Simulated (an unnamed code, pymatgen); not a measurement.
# Powder indexing, worked

Radiation: X-rays of λ = 0.3542 Å. One phase. Its formula is BeAg. Its calculated density is 7.57 g/cm³.

Simulated with pymatgen: kinematic powder X-ray diffraction, neutral independent atoms without anomalous dispersion, Lorentz-polarisation factor of an unpolarised beam without monochromator; isotropic B of 0.94 Å² (Ag) and 2.43 Å² (Be). Listed are the 25 strongest lines between 2° and 40°, the first 20.

2θ in degrees (relative intensity): 6.886 (100), 9.744 (93), 11.942 (27), 13.797 (15), 15.435 (33), 16.919 (28), 19.560 (7.7), 20.759 (13), 21.896 (10), 22.979 (6.6), 24.015 (2.1), 25.011 (4.5), 25.972 (8.4), 28.673 (4.6), 29.523 (3.3), 30.352 (1.7), 31.160 (1.6), 31.950 (2.6), 32.722 (1.2), 34.221 (1.0)

Q: What are the crystal system, the lattice parameters and the possible space groups?

Take 1/d² = (2 sin θ/λ)² for each line. The values are whole multiples N of one number, 0.114996 Å⁻², so the metric is cubic with N = h² + k² + l².

| 2θ (°) | 1/d² (Å⁻²) | N | hkl | a = d√N (Å) |
| --- | --- | --- | --- | --- |
| 6.886 | 0.11499 | 1 | 100 | 2.9489 |
| 9.744 | 0.22998 | 2 | 110 | 2.9490 |
| 11.942 | 0.34502 | 3 | 111 | 2.9488 |
| 13.797 | 0.45997 | 4 | 200 | 2.9489 |
| 15.435 | 0.57497 | 5 | 210 | 2.9489 |
| 16.919 | 0.69000 | 6 | 211 | 2.9488 |
| 19.560 | 0.91997 | 8 | 220 | 2.9489 |
| 20.759 | 1.03494 | 9 | 221, 300 | 2.9489 |
| 21.896 | 1.14999 | 10 | 310 | 2.9488 |
| 22.979 | 1.26500 | 11 | 311 | 2.9488 |
| 24.015 | 1.37992 | 12 | 222 | 2.9489 |
| 25.011 | 1.49490 | 13 | 320 | 2.9489 |
| 25.972 | 1.60998 | 14 | 321 | 2.9489 |
| 28.673 | 1.95489 | 17 | 410, 322 | 2.9489 |
| 29.523 | 2.06989 | 18 | 411, 330 | 2.9489 |
| 30.352 | 2.18500 | 19 | 331 | 2.9488 |
| 31.160 | 2.29997 | 20 | 420 | 2.9489 |
| 31.950 | 2.41499 | 21 | 421 | 2.9488 |
| 32.722 | 2.52989 | 22 | 332 | 2.9489 |
| 34.221 | 2.75990 | 24 | 422 | 2.9489 |

Cell: a = 2.949 Å; volume 25.6 Å³.

In the true structure no condition holds for general hkl: the lattice is primitive. The space group sets no further condition on zones or rows. Absences alone leave P23, Pm-3, P432, P-43m and Pm-3m; intensities must choose among them.

Z = ρV/(1.6605 M) = 7.57 × 25.6/(1.6605 × 116.88) = 1.00, so Z = 1.

The pattern was computed from this structure, BeAg, Pm-3m (no. 221):

```
site  atom    x    y    z
  1a    Ag    0    0    0
  1b    Be  1/2  1/2  1/2
```

The structure is made up (other elements in a known structure type) and was relaxed with DFT (PBE) in that symmetry; it need not be stable.

Wall times of the underlying runs (BeAg), all on 4 threads of Arm Neoverse V2, shared host:

| program | run | level | atoms | k-mesh | cutoff | wall time |
| --- | --- | --- | --- | --- | --- | --- |
| pymatgen | X-ray powder pattern | – | – | – | – | 1.2 s |
| unnamed code | cell relaxation | PBE | 2 | 9×9×9 | 420 eV | 1.3 s |

[Logs are printed without paths, hosts, clocks, repeated set-up lines and the standing remarks that a program may print on its own settings, such as how far it seeks lower states.]

[A formula made up here can match a known compound.]
